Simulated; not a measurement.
Computed results, one entry a study.

### How much does H in Mo(100), 2x2 scatter?

The cell holds 73 atoms: 72 Mo and 1 H. Cell: a = 6.294 Å, b = 6.294 Å, c = 28.323 Å, α = 90.0°, β = 90.0°, γ = 90.0°. It derives from Mo. Regions: lead, 40 atoms (40 Mo); scattering region, 33 atoms (32 Mo and 1 H). The structure is stacked along c, and the current runs across the ab planes.

| Item | Value |
| --- | --- |
| method | plane-wave DFT, PBE, PAW files; relaxation with the lead's layers held; PAW set soft_1 (and 2 further levels or steps) |
| program | unnamed code |
| settings of one run | cutoff 420 eV, 4×4×1 k-mesh, Fermi-Dirac occupations, smearing width 0.1 eV, face Mo(100), defect H, site octahedral interstitial, lateral cell 2x2, PAW set soft 1 |
| cost | 3 runs, 14 min in all on 4 threads of Intel Xeon Platinum 8559C (Emerald Rapids), shared host (the runs of this entry) |
| notes | This run has no spin polarisation although its electron count is odd. The program’s warnings: slots ram shed and symmetry narrowed by constraints. |
| share of channels that pass, rigid | 0.961 |
| area resistance, rigid | 0.0318 fΩ m² |
| resistivity per at.% from the area resistance, times 3/4, rigid | 0.606 µΩ cm |
| share of channels that pass, relaxed | 0.908 |
| area resistance, relaxed | 0.0787 fΩ m² |
| resistivity per at.% from the area resistance, times 3/4, relaxed | 1.50 µΩ cm |

The plane of defects adds 0.079 fΩ m². Scaled to one atomic per cent that is 2.0 µΩ cm as it stands and 1.5 with the factor 3/4 for isotropic scattering on a spherical Fermi surface. These are rough estimates of the dilute value, not bounds. One H in each 2x2 cell reflects 9.2 % of the lead's channels.

[Hosts, paths, dates, database ids (printed as entryN), source tags and the programs' standing remarks are cut or masked in the printed files.]
